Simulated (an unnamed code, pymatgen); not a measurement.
## Powder pattern of BeCd

Space group Pm-3m (no. 221), a = 3.0611 Å.

```
site  atom    x    y    z
  1b    Cd  1/2  1/2  1/2
  1a    Be    0    0    0
```

The structure is made up (other elements in a known structure type) and was relaxed with DFT (PBEsol) in that symmetry; it need not be stable.

Q: Which lines appear with Mo Kα1 X-rays, λ = 0.7093 Å between 2° and 80°, and how strong are they (the 25 strongest lines; isotropic B of 0.49 Å² (Cd) and 0.95 Å² (Be))?

```
2θ (°)   d (Å)      I       hkl
13.306  3.0611  100.0       100
18.860  2.1645   96.1       110
23.152  1.7673   28.3       111
26.796  1.5306   16.1       200
30.029  1.3690   35.8       210
32.973  1.2497   31.5       211
38.258  1.0823    9.1       220
40.678  1.0204   14.7  221, 300
42.984  0.9680   11.5       310
45.195  0.9230    7.8       311
47.324  0.8837    2.6       222
49.383  0.8490    5.4       320
51.379  0.8181   10.9       321
57.069  0.7424    5.9  410, 322
58.884  0.7215    4.5  411, 330
60.664  0.7023    2.3       331
62.414  0.6845    2.3       420
64.136  0.6680    3.6       421
65.833  0.6526    1.9       332
69.163  0.6248    1.5       422
70.801  0.6122    1.5  430, 500
72.422  0.6003    3.8  431, 510
74.028  0.5891    1.3  511, 333
77.204  0.5684    2.5  432, 520
78.777  0.5589    1.8       521
```

The strongest lines are 100 at 13.31°, 110 at 18.86° and 210 at 30.03°. Calculated with pymatgen: kinematic powder X-ray diffraction, neutral independent atoms without anomalous dispersion, Lorentz-polarisation factor of an unpolarised beam without monochromator.

Intensity goes as |F|² × multiplicity × Lorentz-polarisation factor, with F = Σ f exp(−B s²) × Σ exp 2πi(hx + ky + lz) over the elements, s = sin θ/λ (f in electrons):

| hkl | s (Å⁻¹) | Cd: f·T × phase sum | Be: f·T × phase sum | abs F | m | LP | I |
| --- | --- | --- | --- | --- | --- | --- | --- |
| 100 | 0.163 | 40.60 × (-1.00) | 2.28 × (1.00) | 38.3 | 6 | 146.0 | 100.0 |
| 210 | 0.365 | 28.08 × (-1.00) | 1.40 × (1.00) | 26.7 | 24 | 27.0 | 35.8 |
| 222 | 0.566 | 19.60 × (1.00) | 0.90 × (1.00) | 20.5 | 8 | 9.9 | 2.6 |

For 100, |F| is 89 % of what all atoms in phase would give; for 222 it is 100 %.

Give the powder pattern for Cu Kα1 X-rays, λ = 1.54056 Å, 2θ from 10° to 120° (lines of intensity 1 or more; no thermal factor).

```
 2θ (°)   d (Å)      I       hkl
 29.149  3.0611  100.0       100
 41.693  2.1645   92.5       110
 51.678  1.7673   26.2       111
 60.433  1.5306   14.7       200
 68.482  1.3690   32.3       210
 76.104  1.2497   29.4       211
 90.752  1.0823    9.9       220
 98.034  1.0204   17.9  221, 300
105.450  0.9680   17.0       310
113.144  0.9230   13.9       311
```

The strongest lines are 100 at 29.15°, 110 at 41.69° and 210 at 68.48°. These are simulated lines (pymatgen; kinematic powder X-ray diffraction, neutral independent atoms without anomalous dispersion, Lorentz-polarisation factor of an unpolarised beam without monochromator).

Intensity goes as |F|² × multiplicity × Lorentz-polarisation factor, with F = Σ f exp(−B s²) × Σ exp 2πi(hx + ky + lz) over the elements, s = sin θ/λ (f in electrons):

| hkl | s (Å⁻¹) | Cd: f·T × phase sum | Be: f·T × phase sum | abs F | m | LP | I |
| --- | --- | --- | --- | --- | --- | --- | --- |
| 100 | 0.163 | 41.14 × (-1.00) | 2.34 × (1.00) | 38.8 | 6 | 28.8 | 100.0 |
| 310 | 0.517 | 24.37 × (1.00) | 1.32 × (1.00) | 25.7 | 24 | 2.8 | 17.0 |
| 200 | 0.327 | 31.81 × (1.00) | 1.63 × (1.00) | 33.4 | 6 | 5.7 | 14.7 |

For 100, |F| is 89 % of what all atoms in phase would give; for 310 it is 100 %.

Measured cost of the runs behind these results (BeCd), all on 4 threads of Intel Xeon Platinum 8488C (Sapphire Rapids), shared host:

| program | run | level | atoms | k-mesh | cutoff | runs | wall time |
| --- | --- | --- | --- | --- | --- | --- | --- |
| pymatgen | X-ray powder pattern | – | – | – | – | 2 | 1.2 s each |
| unnamed code | cell relaxation | PBEsol | 2 | 8×8×8 | 420 eV | 1 | 2.1 s |

[Logs are printed without paths, hosts, clocks, repeated set-up lines and the standing remarks that a program may print on its own settings, such as how far it seeks lower states.]

[A formula made up here can match a known compound.]
